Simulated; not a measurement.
# Simulated STM of V(110)-(2x2)-Se, top site

What would an STM show on V(110)-(2x2)-Se, top site at several biases?

Calculated with an electronic-structure code; plane-wave DFT, PBE, built-in PAW, in the first sound run; inputs show where later runs differ.

Most raw output is cut from this account.

## 1. The starting structure

The cell holds 17 atoms: 16 V and 1 Se. Its edges and angles: a = 5.231 Å, b = 5.231 Å, c = 26.190 Å, α = 90.0°, β = 90.0°, γ = 70.5°. Vacuum lies along c.

## 2. Relaxation

The structure is relaxed first, because levels and dipoles at a surface follow the positions of the outer atoms.

Input file input.yaml:

```yaml
crystal:
  lattice:
    - [5.2307934389, 0.0, 0.0]
    - [1.743597813, 4.9316393488, 0.0]
    - [0.0, 0.0, 26.190452092]
  atoms:
    - { symbol: V, position: [0.0, 0.0, 0.3245457532] }
    - { symbol: V, position: [0.0, 0.5, 0.3245457532] }
    - { symbol: V, position: [0.5, 0.0, 0.3245457532] }
    - { symbol: V, position: [0.5, 0.5, 0.3245457532] }
    - { symbol: V, position: [0.25, 0.25, 0.4060816683] }
    - { symbol: V, position: [0.25, 0.75, 0.4060816683] }
    - { symbol: V, position: [0.75, 0.25, 0.4060816683] }
    - { symbol: V, position: [0.75, 0.75, 0.4060816683] }
    - { symbol: V, position: [0.0, 0.0, 0.4876175834] }
    - { symbol: V, position: [0.0, 0.5, 0.4876175834] }
    - { symbol: V, position: [0.5, 0.0, 0.4876175834] }
    - { symbol: V, position: [0.5, 0.5, 0.4876175834] }
    - { symbol: V, position: [0.25, 0.25, 0.5691534986] }
    - { symbol: V, position: [0.25, 0.75, 0.5691534986] }
    - { symbol: V, position: [0.75, 0.25, 0.5691534986] }
    - { symbol: V, position: [0.75, 0.75, 0.5691534986] }
    - { symbol: Se, position: [0.25, 0.25, 0.6754542468] }
kpoints:
  mp_grid: { grid: [6, 6, 1] }
hamiltonian:
  xc: pbe
scf:
  occupations: { method: fermi_dirac, width: 0.1 }
  convergence: { dr2_threshold: 1.0e-08 }
efield:
  axis: 3
  dipole_correction: true
  ramp_position: 0.97
  ramp_width: 0.06
relax:
  f_tol: 0.015
  max_steps: 90
  constraints: [{ sites: [0, 1, 2, 3, 4, 5, 6, 7] }]
output:
  write_potential: true
  write_density: true
  volumetric_format: npy
```

Started as:

```sh
$ dft run input.yaml --threads 4 --pin off --max-ram 6144MiB --backend cpu --events-out ev --progress --plain --runs-dir out
```

It took 2.3 min on 4 threads of Intel Xeon 6975P-C (Granite Rapids), shared host; peak memory 2.4 GiB; 8.8 min of CPU time.

This run has no spin polarisation, although V can carry a moment.

Step by step:

| step | energy less that of the first step (eV) | largest force component (eV/Å) |
| --- | --- | --- |
| 1 | 0.0000 | 3.2333 |
| 2 | -0.6671 | 2.9087 |
| 3 | -1.2012 | 0.9010 |
| 4 | -1.3871 | 0.4280 |
| 5 | -1.4596 | 0.1636 |
| 6 | -1.4684 | 0.0952 |
| 7 | -1.4685 | 0.0744 |
| 8 | -1.4698 | 0.0042 |

The run keeps the 4 symmetry operations that it works with, so distortions that break them were not tested.

The atoms that moved most (Å):

| atom | dx | dy | dz | length |
| --- | --- | --- | --- | --- |
| Se17 | 0.000 | 0.000 | -0.800 | 0.800 |
| V13 | 0.000 | 0.000 | -0.281 | 0.281 |
| V16 | 0.000 | 0.000 | -0.245 | 0.245 |
| V11 | 0.015 | -0.022 | -0.079 | 0.084 |
| V10 | -0.015 | 0.022 | -0.079 | 0.084 |
| V15 | 0.000 | 0.000 | -0.068 | 0.068 |
| V14 | 0.000 | 0.000 | -0.068 | 0.068 |
| V12 | -0.003 | -0.002 | -0.006 | 0.007 |

Numbers from this step:

| Quantity | Value |
| --- | --- |
| energy at zero smearing | -52061.5379 eV |
| work function, upper face | 4.819 eV |
| work function, lower face | 4.782 eV |
| dipole along the normal | -0.005205 e·Å |
| step between the vacuum levels | 0.03651 eV |

The relaxation took 8 steps and lowered the energy by 1.5 eV; the largest force on the free atoms ends at 0.0042 eV/Å.

The work function of the upper face is 4.82 eV.

## 3. Band densities for the images

This step: plane-wave DFT, PBE, built-in PAW; Tersoff-Hamann images.

In the Tersoff-Hamann model the current follows the density of the states between the Fermi level and the bias, at the tip's place. That density is a faint tail, so the mesh is dense, empty bands are added and converged tightly, and narrow windows give the spectrum.

Input file input.yaml:

```yaml
crystal:
  lattice:
    - [5.2307934389, 0.0, 0.0]
    - [1.743597813, 4.9316393488, 0.0]
    - [0.0, 0.0, 26.190452092]
  atoms:
    - { symbol: V, position: [0.0, 0.0, 0.3245457532] }
    - { symbol: V, position: [0.0, 0.5, 0.3245457532] }
    - { symbol: V, position: [0.5, 0.0, 0.3245457532] }
    - { symbol: V, position: [0.5, 0.5, 0.3245457532] }
    - { symbol: V, position: [0.25, 0.25, 0.4060816683] }
    - { symbol: V, position: [0.25, 0.75, 0.4060816683] }
    - { symbol: V, position: [0.75, 0.25, 0.4060816683] }
    - { symbol: V, position: [0.75, 0.75, 0.4060816683] }
    - { symbol: V, position: [0.0004841699, 0.0004841699, 0.4873993081] }
    - { symbol: V, position: [-0.0044337403, 0.5044337403, 0.4845851961] }
    - { symbol: V, position: [0.5044337403, -0.0044337403, 0.4845851961] }
    - { symbol: V, position: [0.4995158301, 0.4995158301, 0.4873993081] }
    - { symbol: V, position: [0.25, 0.25, 0.558425014] }
    - { symbol: V, position: [0.25, 0.75, 0.5665606245] }
    - { symbol: V, position: [0.75, 0.25, 0.5665606245] }
    - { symbol: V, position: [0.75, 0.75, 0.5597817588] }
    - { symbol: Se, position: [0.25, 0.25, 0.6449101832] }
kpoints:
  mp_grid: { grid: [12, 12, 1] }
hamiltonian:
  xc: pbe
scf:
  occupations: { method: fermi_dirac, width: 0.05 }
  convergence: { dr2_threshold: 1.0e-09 }
  n_extra_bands: 33
efield:
  axis: 3
  dipole_correction: true
  ramp_position: 0.97
  ramp_width: 0.06
output:
  band_densities:
    - { e_range: [-0.1, 0] }
    - { e_range: [-0.5, 0] }
    - { e_range: [-1.0, 0] }
    - { e_range: [0, 0.1] }
    - { e_range: [0, 0.5] }
    - { e_range: [0, 1.0] }
    - { e_range: [-2.0, -1.8] }
    - { e_range: [-1.8, -1.6] }
    - { e_range: [-1.6, -1.4] }
    - { e_range: [-1.4, -1.2] }
    - { e_range: [-1.2, -1.0] }
    - { e_range: [-1.0, -0.8] }
    - { e_range: [-0.8, -0.6] }
    - { e_range: [-0.6, -0.4] }
    - { e_range: [-0.4, -0.2] }
    - { e_range: [-0.2, 0.0] }
    - { e_range: [0.0, 0.2] }
    - { e_range: [0.2, 0.4] }
    - { e_range: [0.4, 0.6] }
    - { e_range: [0.6, 0.8] }
    - { e_range: [0.8, 1.0] }
    - { e_range: [1.0, 1.2] }
    - { e_range: [1.2, 1.4] }
    - { e_range: [1.4, 1.6] }
    - { e_range: [1.6, 1.8] }
    - { e_range: [1.8, 2.0] }
  band_residual_tolerance: 0.0001
  dos: { projected: true, e_range: [-5, 4] }
  write_potential: true
  write_density: true
  volumetric_format: npy
```

Wall time 3.1 min (4 threads); peak memory 5.3 GiB.

Numbers from this step:

```
energy at zero smearing   : -52061.5534 eV
work function, upper face : 4.818 eV
dipole along the normal   : -1.66e-4 e·Å
decay constant at -0.1 V  : 1.233 Å⁻¹
decay constant at -0.5 V  : 1.260 Å⁻¹
decay constant at -1 V    : 1.286 Å⁻¹
decay constant at +0.1 V  : 1.228 Å⁻¹
decay constant at +0.5 V  : 1.208 Å⁻¹
decay constant at +1 V    : 1.160 Å⁻¹
```

Tip height over the top atom over a1 and a2. Constant current at the density 2.684e-06 e/Å^3, sample bias -0.1 V.

Ten even steps from '0' (2.48 Å) to '9' (3.27 Å):
```
456777777654322123
345666666543211112
234555555432100011
234455444321000012
344455443221000012
455555543211000123
566666654321111234
677777765432122345
778888776543223456
788999887654334567
889999988765444567
899999998776544567
899999999876555567
899999999876555567
789999999876544567
788999998876544456
678899988776543345
567788887765432234
```
Columns: a1 from 0 to 0.944; rows upwards: a2 from 0 to 0.944.

Tip height over the top atom over a1 and a2. Constant current at the density 6.627e-08 e/Å^3, sample bias -0.1 V.

Ten even steps from '0' (4.23 Å) to '9' (4.67 Å):
```
456777766543322223
345666665432211122
344555554332100012
334555544321000012
344555543321000012
345555544321000123
456666654322111223
566777765432222334
677888776543333345
778888887654434456
788999988765444566
889999998776555567
889999998876555567
889999998876555567
789999998876555567
788999988766544456
678888887765443445
567788877654333334
```
Columns: a1 from 0 to 0.944; rows upwards: a2 from 0 to 0.944.

Tip height over the top atom over a1 and a2. Constant current at the density 2.373e-05 e/Å^3, sample bias -1 V.

Values in Å, 12 rows by 16 columns, each cell a mean:
```
2.72 2.82 2.91 2.98 3.03 3.05 3.05 3.02 2.97 2.89 2.80 2.70 2.61 2.55 2.56 2.61
2.64 2.71 2.79 2.85 2.89 2.92 2.92 2.89 2.84 2.78 2.69 2.61 2.54 2.50 2.51 2.56
2.67 2.72 2.76 2.78 2.79 2.79 2.77 2.74 2.69 2.63 2.57 2.52 2.49 2.51 2.55 2.61
2.79 2.83 2.85 2.85 2.83 2.80 2.75 2.69 2.62 2.56 2.51 2.49 2.52 2.57 2.65 2.72
2.95 3.00 3.02 3.02 2.99 2.94 2.87 2.78 2.67 2.59 2.54 2.54 2.59 2.68 2.78 2.87
3.06 3.11 3.14 3.14 3.12 3.07 3.00 2.91 2.79 2.69 2.62 2.61 2.67 2.77 2.87 2.97
3.15 3.21 3.24 3.26 3.24 3.21 3.15 3.07 2.95 2.84 2.74 2.70 2.74 2.83 2.95 3.05
3.18 3.24 3.29 3.31 3.31 3.28 3.23 3.16 3.06 2.94 2.84 2.77 2.78 2.85 2.96 3.07
3.16 3.24 3.30 3.33 3.34 3.33 3.29 3.23 3.14 3.03 2.92 2.82 2.79 2.84 2.94 3.05
3.12 3.20 3.27 3.31 3.33 3.32 3.29 3.24 3.16 3.06 2.95 2.84 2.78 2.80 2.88 3.00
3.00 3.10 3.18 3.24 3.27 3.27 3.25 3.21 3.14 3.05 2.94 2.83 2.74 2.72 2.77 2.88
2.88 2.99 3.07 3.14 3.18 3.19 3.18 3.15 3.09 3.00 2.90 2.79 2.69 2.64 2.67 2.76
```
Columns: a1 from 0 to 0.944; rows upwards: a2 from 0 to 0.944.

Tip height over the top atom over a1 and a2. Constant current at the density 5.002e-07 e/Å^3, sample bias -1 V.

Ten even steps from '_' (4.22 Å) to '@' (4.72 Å):
```
--==++++**********++==--::........::
::--====++++++++++==--::::..______..
..::--============--::::..________..
::::----======----::....__________..
::----======----::::..__________....
--============--::....________..::::
==++++++++++====--::..______..::::--
++**********++++==--::........::--==
**##########****++==--::..::::--==++
####%%%%%%%%####**++==--::::--==++**
##%%%%@@@@@@%%%%##**++==------==++**
##%%@@@@@@@@@@%%##**++====--====++**
##%%@@@@@@@@@@@@%%##**++========++**
##%%@@@@@@@@@@@@%%##**++========++**
**##%%@@@@@@@@@@%%##**++====--====++
**##%%%%@@@@@@%%%%##**++==------==++
++**####%%%%%%%%####**++==--::::--==
==++****##########**++==--::::..::--
```
Columns: a1 from 0 to 0.944; rows upwards: a2 from 0 to 0.944.

Density over a1 and a2. Constant height 4.5 Å over the top atom, sample bias -0.5 V.

Ten even steps from '_' (1.64 × 1e-7 e/Å³) to '@' (5.12 × 1e-7 e/Å³):
```
::----==++++++++==----::....____....
..::----========--::::....________..
..::::----------::::....____________
..::::::------::::....______________
..::::------::::::..______________..
::::----------::::..____________....
::--========----::....________....::
--==++++++++==----::....____....::--
==++********++====--::........::::--
++**########****++==--::::::::::--==
**##%%%%%%%%%%##**==----::::::--==++
**##%%@@@@@@%%%%**++==----::----==++
**##%%@@@@@@@@%%##**++==--------==++
**##%%@@@@@@@@%%##**++==--------==++
++**%%%%@@@@@@%%##**++==----::----==
==**##%%%%%%%%%%##**++==--::::::----
==++****########**++==--::::::::::--
--====++********++==--::::........::
```
Columns: a1 from 0 to 0.944; rows upwards: a2 from 0 to 0.944.

Local density of states 4 A over the top atom against energy, zero at the Fermi level; values in e/(Å³ eV):

| energy (eV) | mean over the cell | over Se (atom 17) |
| --- | --- | --- |
| -1.90 | 2.0e-6 | 6.0e-6 |
| -1.70 | 1.1e-6 | 3.2e-6 |
| -1.50 | 5.1e-7 | 1.5e-6 |
| -1.30 | 6.5e-7 | 2.3e-6 |
| -1.10 | 1.1e-6 | 3.3e-6 |
| -0.90 | 9.7e-7 | 2.5e-6 |
| -0.70 | 1.9e-6 | 4.4e-6 |
| -0.50 | 1.4e-6 | 3.0e-6 |
| -0.30 | 2.1e-6 | 4.3e-6 |
| -0.10 | 2.7e-6 | 4.6e-6 |
| -0.05 | 2.3e-6 | 3.9e-6 |
| 0.05 | 3.1e-6 | 6.1e-6 |
| 0.10 | 3.0e-6 | 5.6e-6 |
| 0.30 | 4.3e-6 | 4.2e-6 |
| 0.50 | 6.7e-6 | 5.2e-6 |
| 0.70 | 6.0e-6 | 4.3e-6 |
| 0.90 | 4.3e-6 | 4.1e-6 |
| 1.10 | 5.6e-6 | 7.4e-6 |
| 1.30 | 5.8e-6 | 7.7e-6 |
| 1.50 | 7.6e-6 | 1.1e-5 |
| 1.70 | 1.1e-5 | 1.7e-5 |
| 1.90 | 1.6e-5 | 1.8e-5 |

States from -1 to 0 eV. Planar mean of the window's density against height over the top atom:

| height over the top atom (Å) | planar mean of the window's density (e/Å³) |
| --- | --- |
| 1.50 | 0.00107 |
| 1.75 | 5.7e-4 |
| 2.00 | 3.0e-4 |
| 2.25 | 1.6e-4 |
| 2.50 | 8.5e-5 |
| 2.75 | 4.5e-5 |
| 3.00 | 2.4e-5 |
| 3.25 | 1.2e-5 |
| 3.50 | 6.6e-6 |
| 3.75 | 3.4e-6 |
| 4.00 | 1.8e-6 |
| 4.25 | 9.5e-7 |
| 4.50 | 5.0e-7 |
| 4.75 | 2.6e-7 |
| 5.00 | 1.4e-7 |
| 5.25 | 7.3e-8 |
| 5.50 | 3.9e-8 |
| 5.75 | 2.1e-8 |
| 6.00 | 1.1e-8 |
| 6.25 | 5.9e-9 |
| 6.50 | 3.2e-9 |
| 6.75 | 1.7e-9 |
| 7.00 | 9.4e-10 |
| 7.25 | 5.4e-10 |

Projected DOS per atom over height of the atomic layer and energy from the Fermi level. Layers: V4 V4 V4 V4 Se from below.

Values in states/eV, 22 rows by 5 columns, each cell a mean:
```
2.28 1.75 1.55 2.42 0.43
1.82 1.15 1.15 2.08 0.40
1.64 0.84 0.70 1.44 0.46
1.14 0.63 0.51 1.11 0.42
1.06 0.60 0.58 1.37 0.50
1.57 0.96 1.00 1.69 0.45
2.19 1.48 1.35 1.84 0.40
2.74 1.70 1.53 1.94 0.34
2.34 1.80 1.77 1.88 0.46
2.27 2.49 2.31 1.72 0.30
0.69 0.89 1.06 0.75 0.18
0.94 0.86 0.86 0.96 0.43
1.11 1.02 1.07 1.11 0.87
1.18 1.63 1.55 1.30 1.04
0.62 1.12 1.15 0.84 1.55
0.54 0.87 0.96 0.96 3.46
0.32 0.44 0.60 0.75 3.26
0.26 0.26 0.31 0.43 1.28
0.17 0.21 0.20 0.26 0.44
0.13 0.18 0.16 0.18 0.21
0.12 0.14 0.13 0.14 0.13
0.12 0.15 0.15 0.14 0.10
```
Columns: height of the atomic layer (Å) from 8.5 to 16.9; rows upwards: energy from the Fermi level (eV) from -4.97 to 1.96.

Band density in the ca plane at fractional y = 0.250, with atoms of V and Se within 0.2 Å of it.

Values in units of 1e-2 Å⁻³, 8 rows by 16 columns, each cell a mean:
```
0.7 0.5 1.2 1.1 0.5 0.4 0.8 1.1 0.1 0.1 0.0 0.0 0.0 0.0 0.0 0.0
0.4 0.4 5.1 3.8 0.3 0.2 3.1 6.2 0.2 0.0 0.0 0.0 0.0 0.0 0.0 0.0
0.4 0.4 3.8 2.8 0.4 0.3 2.3 4.3 0.2 0.0 0.0 0.0 0.0 0.0 0.0 0.0
0.8 0.5 0.8 0.9 0.5 0.4 0.5 0.6 0.1 0.1 0.0 0.0 0.0 0.0 0.0 0.0
0.8 0.5 1.2 1.0 0.4 0.5 0.8 0.6 0.2 0.3 0.1 0.0 0.0 0.0 0.0 0.0
0.5 0.4 4.6 3.4 0.3 0.4 3.5 2.7 0.3 0.0 0.1 0.0 0.0 0.0 0.0 0.0
0.6 0.4 3.4 2.5 0.3 0.4 2.6 2.0 0.3 0.2 0.1 0.0 0.0 0.0 0.0 0.0
0.9 0.5 0.8 0.8 0.4 0.5 0.5 0.5 0.1 0.2 0.0 0.0 0.0 0.0 0.0 0.0
```
Columns run along c (16.0 Å, from fractional 0.30 to 0.91 of the cell), rows up along a (5.2 Å). Atoms in or near the plane, at fractional coordinates: V at (0.41, 0.25), V at (0.41, 0.75), V at (0.56, 0.25), V at (0.57, 0.75), Se at (0.64, 0.25).

Band density in the ca plane at fractional y = 0.250, with atoms of V and Se within 0.2 Å of it.

Values in Å⁻³, 8 rows by 16 columns, each cell a mean:
```
0.05 0.03 0.06 0.06 0.04 0.03 0.05 0.08 0.01 0.00 0.00 0.00 0.00 0.00 0.00 0.00
0.04 0.03 0.29 0.21 0.04 0.03 0.22 0.42 0.02 0.00 0.00 0.00 0.00 0.00 0.00 0.00
0.04 0.03 0.21 0.16 0.04 0.03 0.16 0.30 0.01 0.00 0.00 0.00 0.00 0.00 0.00 0.00
0.05 0.03 0.04 0.05 0.04 0.03 0.04 0.05 0.01 0.00 0.00 0.00 0.00 0.00 0.00 0.00
0.05 0.03 0.06 0.06 0.03 0.03 0.05 0.04 0.01 0.02 0.00 0.00 0.00 0.00 0.00 0.00
0.03 0.03 0.27 0.20 0.04 0.04 0.21 0.17 0.01 0.00 0.00 0.00 0.00 0.00 0.00 0.00
0.04 0.03 0.19 0.15 0.04 0.04 0.16 0.12 0.01 0.01 0.00 0.00 0.00 0.00 0.00 0.00
0.05 0.03 0.04 0.04 0.04 0.03 0.04 0.03 0.01 0.01 0.00 0.00 0.00 0.00 0.00 0.00
```
Columns run along c (16.0 Å, from fractional 0.30 to 0.91 of the cell), rows up along a (5.2 Å). Atoms in or near the plane, at fractional coordinates: V at (0.41, 0.25), V at (0.41, 0.75), V at (0.56, 0.25), V at (0.57, 0.75), Se at (0.64, 0.25).

Band density in the ca plane at fractional y = 0.250, with atoms of V and Se within 0.2 Å of it.

Values in units of 1e-1 Å⁻³, 8 rows by 16 columns, each cell a mean:
```
0.9 0.6 1.3 1.3 0.8 0.7 1.1 1.5 0.1 0.1 0.0 0.0 0.0 0.0 0.0 0.0
0.6 0.6 5.8 4.3 0.7 0.7 4.2 8.2 0.3 0.0 0.0 0.0 0.0 0.0 0.0 0.0
0.7 0.6 4.2 3.2 0.7 0.7 3.0 5.7 0.2 0.0 0.0 0.0 0.0 0.0 0.0 0.0
1.0 0.7 0.9 1.0 0.8 0.7 0.9 0.9 0.1 0.1 0.0 0.0 0.0 0.0 0.0 0.0
0.9 0.6 1.3 1.3 0.8 0.8 1.2 0.8 0.2 0.3 0.1 0.0 0.0 0.0 0.0 0.0
0.6 0.6 5.9 4.4 0.7 0.8 4.2 3.5 0.3 0.1 0.1 0.0 0.0 0.0 0.0 0.0
0.7 0.6 4.2 3.2 0.7 0.8 3.2 2.5 0.3 0.2 0.1 0.0 0.0 0.0 0.0 0.0
1.0 0.6 0.9 1.0 0.8 0.8 0.9 0.6 0.2 0.2 0.1 0.0 0.0 0.0 0.0 0.0
```
Columns run along c (16.0 Å, from fractional 0.30 to 0.91 of the cell), rows up along a (5.2 Å). Atoms in or near the plane, at fractional coordinates: V at (0.41, 0.25), V at (0.41, 0.75), V at (0.56, 0.25), V at (0.57, 0.75), Se at (0.64, 0.25).

By hand: a state at energy E under a flat barrier decays with κ = 0.512 √(barrier in eV) Å⁻¹. For the window at +0.1 V the mean barrier is 4.82 − (+0.05) = 4.77 eV, so κ = 1.12 Å⁻¹ for states at the zone centre; the fit gives 1.23 Å⁻¹. It is larger, as for states with momentum along the surface, which decay faster.

Over the biases and setpoints the corrugation runs from 0.075 to 1.1 Å.

## 4. Varying the input

A run with a changed input: it repeats the earlier run that gave the images with kpoints.mp_grid.grid from [12, 12, 1] to [3, 3, 1]; its output block differs too.

input.yaml, the sections that differ from step 3:

```yaml
kpoints:
  mp_grid: { grid: [3, 3, 1] }
output:
  band_densities: [{ e_range: [-0.5, 0] }, { e_range: [0, 0.5] }]
  write_potential: true
  write_density: true
  volumetric_format: npy
# crystal, hamiltonian, scf, efield: as in step 3
```

Run time: 9.4 s. Hardware: 4 threads; peak memory 2 GiB; 33 s of CPU time.

| quantity | this run | earlier run | difference |
| --- | --- | --- | --- |
| work function, upper face (eV) | 4.805 | 4.818 | -0.013 |
| dipole along the normal (e·Å) | -0.001530 | -1.66e-4 | -0.0014 |
| decay constant at -0.5 V (Å⁻¹) | 1.255 | 1.260 | -0.0054 |
| corrugation at -0.5 V, setpoint from 3 Å (Å) | 0.8174 | 0.8007 | 0.017 |
| decay constant at +0.5 V (Å⁻¹) | 1.199 | 1.208 | -0.0093 |
| corrugation at +0.5 V, setpoint from 3 Å (Å) | 0.6768 | 0.4860 | 0.19 |

What moves beyond 0.01 in its unit (for the dipole 0.5 % and 5e-5 e·Å, for corrugations under 0.1 Å a tenth of their size): dipole along the normal (-0.00136 e·Å), corrugation at +0.5 V, setpoint from 3 Å (+0.191 Å), corrugation at -0.5 V, setpoint from 3 Å (+0.0167 Å) and work function, upper face (-0.0131 eV).

The change shows in the results, which are not taken further.

[end of part 1 of 2]

[Logs are printed without paths, hosts, clocks, repeated set-up lines and the standing remarks that a program may print on its own settings, such as how far it seeks lower states.]

[Hosts, paths, dates, database ids (printed as entryN), source tags and the programs' standing remarks are cut or masked in the printed files.]
